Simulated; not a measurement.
# Y2CF2 (MXene monolayer): band gap by G0W0 on PBE, part 2 of 2

Wanted: the gap of Y2CF2 (MXene monolayer) with a many-body correction, and the time that it takes.

PBE, then G0W0 on it, plane waves, PAW. Known limits of the many-body steps: finite bands, screening cutoff and k mesh; no spin-orbit coupling in G0W0; screening cutoff under 40 eV in some runs.

So far. Step 2 (The PBE band structure): Over mesh and path the gap is 1.111 eV, from k = Γ to k = (0.000, -0.500, 0.000). The least direct gap found is 1.277 eV, at k = (0.500, 0.000, 0.000). The program's warnings for this run: xc potential rough in thin density. Step 3 (One-shot GW): Over all 7 irreducible mesh points the G0W0 gap is 1.987 eV, from k = Γ to k = (0.000, -0.500, 0.000). The PBE gap of this run on the mesh is 1.111 eV.

## 4. Spin-orbit coupling

This run has two-component orbitals with spin-orbit coupling.

This step: DFT, PBE with spin-orbit coupling, plane waves, PAW.

The input, input.yaml:

```yaml
crystal:
  lattice:
    - [3.5545917742, 0.0, 0.0]
    - [-1.7772958871, 3.0783667766, 0.0]
    - [0.0, 0.0, 33.4]
  atoms:
    - { symbol: C, position: [0.0, 0.0, 0.5] }
    - { symbol: "Y", position: [0.3333333333, 0.6666666667, 0.5410538645] }
    - { symbol: "Y", position: [0.6666666667, 0.3333333333, 0.4589461355] }
    - { symbol: F, position: [0.6666666667, 0.3333333333, 0.5762566794] }
    - { symbol: F, position: [0.3333333333, 0.6666666667, 0.4237433206] }
  periodic: [true, true, false]
kpoints:
  mp_grid: { grid: [6, 6, 1] }
  band_path:
    path:
      - [0.0, 0.0, 0.0]
      - [0.5, 0.0, 0.0]
      - [0.3333333333, 0.3333333333, 0.0]
      - [0.0, -0.5, 0.0]
    npoints: 1
hamiltonian:
  xc: pbe
scf:
  occupations: { method: fermi_dirac, width: 0.02 }
  n_extra_bands: 10
magnetization:
  noncollinear: true
  spin_orbit: true
output:
  eigenvalues: true
  write_density: true
  write_potential: true
  elf: true
  volumetric_format: npy
```

Launch:

```
> dft run input.yaml --threads 4 --pin off --max-ram 17510MiB --backend cpu --events-out ev --progress --plain --runs-dir out
```

Numbers of over 12 decimals in the logs are rounded to 6 here.

The program printed:

```text
[...]
non-collinear run that drives no moment, with spin-orbit: no starting moment large enough to seed its density (crystal.atoms[].spin), no starting occupations that ask for one, no magnetisation constraint and no magnetic field, so the semilocal B_xc is pinned to zero
Crystal: 5 atoms, lattice volume = 365.474 Å³
Basis set: ecut = 420 eV, 7053 PW (Γ)
Bands: 50, of which v1, the nominal top of the filled ones, is band 40 counted from 1 (39 counted from 0)
Symmetry: 12 space group operations + 12 with time reversal
[...]
k-points: 7 of 36
Projection manifold: j_resolved (fully-relativistic pseudo-atomic orbitals)
[...]
SCF iter   1: F=—  HF=-9578.474991 eV  |F-HF|=—  |Δ(HF+E_count)|=         —  Δρ=5.76e-2  dr2=2.20e1  dr2_m=0.00e0 (ungated)  ethr=3.10e-3  |M|=0.00e0 ∫|m|=0.00e0 μB  |m|>n=0.0e0 m-floor=0.0e0 τ_xc=0.0e0  β_m=0.30  ⟨swp⟩=10.7  Hψ=1187  notcnv=0
[...]
spin=Noncollinear: Resta preconditioning applied to the charge; magnetization (m_x, m_y, m_z) channels mix plain (no charge-response kernel on spin).
SCF iter   2: F=—  HF=-9573.134304 eV  |F-HF|=—  |Δ(HF+E_count)|=    5.34e0  Δρ=1.57e-2  dr2=1.19e0  dr2_m=0.00e0 (ungated)  ethr=3.10e-3  |M|=0.00e0 ∫|m|=0.00e0 μB  |m|>n=0.0e0 m-floor=0.0e0 τ_xc=0.0e0  β_m=0.32  ⟨swp⟩=4.9  Hψ=427  notcnv=0  defer=36
[...]
SCF iter   9: F=-9572.888146 eV  HF=-9572.888146 eV  |F-HF|=5.28e-9  |Δ(HF+E_count)|=   1.66e-7  Δρ=3.68e-6  dr2=4.81e-8  dr2_m=0.00e0 (ungated)  ethr=2.50e-10  |M|=0.00e0 ∫|m|=0.00e0 μB  |m|>n=0.0e0 m-floor=0.0e0 τ_xc=0.0e0  ⟨swp⟩=25.1  Hψ=1149  notcnv=0
SCF 1 converged in 9 iterations: F = -9572.888146 eV  dr2 = 4.81e-8
[...]
SCF converged after 9 iterations
Magnetization: |M| = 0.0000 μB,  M = (+0.0000, +0.0000, +0.0000) μB
Absolute magnetization: 0.0000 μB (∫|m|)
  site 0: m = (+0.0000, +0.0000, +0.0000) μB, |m| = 0.0000 μB  (R = 1.02 Å)
  site 1: m = (+0.0000, +0.0000, +0.0000) μB, |m| = 0.0000 μB  (R = 0.98 Å)
  site 2: m = (+0.0000, +0.0000, +0.0000) μB, |m| = 0.0000 μB  (R = 0.98 Å)
  site 3: m = (+0.0000, +0.0000, +0.0000) μB, |m| = 0.0000 μB  (R = 0.98 Å)
  site 4: m = (+0.0000, +0.0000, +0.0000) μB, |m| = 0.0000 μB  (R = 0.98 Å)
Free energy (F): -9572.888146 eV
[...]
Internal energy: -9572.888146 eV  (E = F + TS)
E sigma→0 (E₀):  -9572.888146 eV
Fermi energy:    -3.724988 eV
[...]
--- Band table (eV; the first three rows and the last of 7) ---
  k-point 0: bands = [... 36 lower, -4.2803, -4.2803, -4.2736, -4.2736, -1.4475 (-1.4475°), -1.4475 (-1.4475°), -1.2811, -1.2811, ... 6 higher]
  k-point 1: bands = [... 36 lower, -4.9425, -4.9425, -4.3594, -4.3594, -1.8931, -1.8931, -1.1499 (-1.1499°), -1.1499 (-1.1499°), ... 6 higher]
  k-point 2: bands = [... 36 lower, -5.0476, -5.0476, -4.4343, -4.4343, -2.8098, -2.8098, -0.4438, -0.4438, ... 6 higher]
  k-point 6: bands = [... 36 lower, -5.4947, -5.4947, -4.8981, -4.8981, -1.2716, -1.2716, -0.2989, -0.2989, ... 6 higher]
  ° read free of the cell's end (the report's vacuum.weakly_bound_levels)
```

Run time: 17 s. Hardware: 4 threads of Arm Neoverse V1, shared host; peak memory 1.4 GiB.

Numbers from this step:

```
gap                             : 1.108 eV
valence top at                  : Γ
conduction bottom at            : M
least direct gap                : 1.275 eV
cell height                     : 33.4 Å
thickness between outer atoms   : 5.094 Å
ionisation potential (top face) : 4.274 eV
electron affinity (top face)    : 3.166 eV
```

Over mesh and listed points the gap is 1.108 eV, from k = Γ to k = (0.500, 0.000, 0.000). The least direct gap found is 1.275 eV, at k = (0.500, 0.000, 0.000). PBE+SOC against PBE: 1.108 − 1.111 = −0.003 eV, with the same mesh, set of files (read in its fully relativistic form for the spin-orbit run) and cutoff, and both edges at the same k points. The spin-orbit run sees mesh and listed points alone, so its gap is an upper bound: the coupling can move an edge off these points, and the change over the zone, its sign included where it is small, is not known. The program's warnings for this run: xc potential rough in thin density.

## 5. Side by side

Each gap is the least one over the points named; times are wall times on shared hosts, not benchmarks. A G0W0 time includes the run's own self-consistent start. Runs with listed points see these and the mesh alone, so an edge that moves elsewhere is missed. Rows marked * are further runs, not shown as steps, whose inputs differ from the G0W0 step on the same start in the columns given; solver thresholds can differ too. Symmetry makes (0.000, -0.500, 0.000) and (0.500, 0.000, 0.000) one point.

| level | mesh | files, cutoff | bands summed, screening | points | gap (eV) | valence top | conduction bottom | least direct gap (eV) | time |
| --- | --- | --- | --- | --- | --- | --- | --- | --- | --- |
| PBE | 6×6×1 | soft_2 PAW, 420 eV | - | mesh and path | 1.111 | Γ | (0.000, -0.500, 0.000) | 1.277 | 3.5 s |
| PBE+SOC | 6×6×1 | soft_2 PAW, 420 eV | - | mesh and listed points | 1.108 | Γ | (0.500, 0.000, 0.000) | 1.275 | 17 s |
| G0W0@PBE* | 6×6×1 | soft_2 PAW, 420 eV | 156, 30 eV | all 7 irreducible mesh points | 1.862 | Γ | (0.000, -0.500, 0.000) | 2.025 | 32 s |
| G0W0@PBE | 6×6×1 | soft_2 PAW, 420 eV | 358, 55 eV | all 7 irreducible mesh points | 1.987 | Γ | (0.000, -0.500, 0.000) | 2.171 | 1.9 min |

## 6. What came out

| Item | Value |
| --- | --- |
| PBE gap over mesh and path | 1.111 eV, from k = Γ to k = (0.000, -0.500, 0.000) |
| G0W0@PBE gap over all 7 irreducible mesh points | 1.987 eV, from k = Γ to k = (0.000, -0.500, 0.000) |
| PBE+SOC gap over mesh and listed points | 1.108 eV |
| GW settings | 6×6×1 mesh, 338 empty bands, screening to 55 eV |
| known limits | finite bands, screening cutoff and k mesh; no spin-orbit coupling in G0W0; screening cutoff under 40 eV in some runs |

What this shows: Over all 7 irreducible mesh points the G0W0 gap is 1.987 eV, from k = Γ to k = (0.000, -0.500, 0.000). The PBE gap of this run on the mesh is 1.111 eV. The two states that bound the G0W0 gap lie that far apart at the start, so the correction of the gap is 1.987 − 1.111 = +0.876 eV. The valence state moves by −4.428 − (−4.278) = −0.150 eV and the conduction state by −2.441 − (−3.167) = +0.726 eV, on the run's own scale; with 156 bands the edge states move by +0.133 and +0.884 eV, so the split between the edges depends on the bands and cutoff. Both edges that PBE shows over mesh and path lie at k points where levels were corrected. Levels at other points were not corrected, so a lower G0W0 gap elsewhere in the zone is not ruled out. From 156 bands and 30 eV to 358 bands and 55 eV the gap moves by 1.987 − 1.862 = +0.125 eV; bands and screening cutoff rise together, so their parts are not told apart. Two runs can't test a law of convergence, so the limit is not known. PBE+SOC against PBE: 1.108 − 1.111 = −0.003 eV, with the same mesh, set of files (read in its fully relativistic form for the spin-orbit run) and cutoff, and both edges at the same k points. The spin-orbit run sees mesh and listed points alone, so its gap is an upper bound: the coupling can move an edge off these points, and the change over the zone, its sign included where it is small, is not known. What spin-orbit coupling does to the G0W0 levels was not computed, so no sum with the G0W0 gap is formed. The G0W0 runs are scalar-relativistic. No pair of G0W0 runs that differ in the mesh alone is shown (6×6×1 is a supercell whose nearest images lie 21 Å apart), so the error from the mesh is not known here. G0W0 is shown with one set of atomic data (soft_2 PAW), so the error from the files is not known here. A screening cutoff under 40 eV is crude: G0W0@PBE with 156 bands at 30 eV.

[Paths, hosts, dates, memory and timing lines, banners, echoed tables and standing remarks are left out of the program output.]

[Logs are printed without paths, hosts, clocks, repeated set-up lines and the standing remarks that a program may print on its own settings, such as how far it seeks lower states.]

[Runs of the session that timed out or met a known fault of the program may be left out.]

[Cells called generated may have been cut or substituted from an entry of the Crystallography Open Database or the Materials Project.]

[Hosts, paths, dates, database ids (printed as entryN), source tags and the programs' standing remarks are cut or masked in the printed files.]
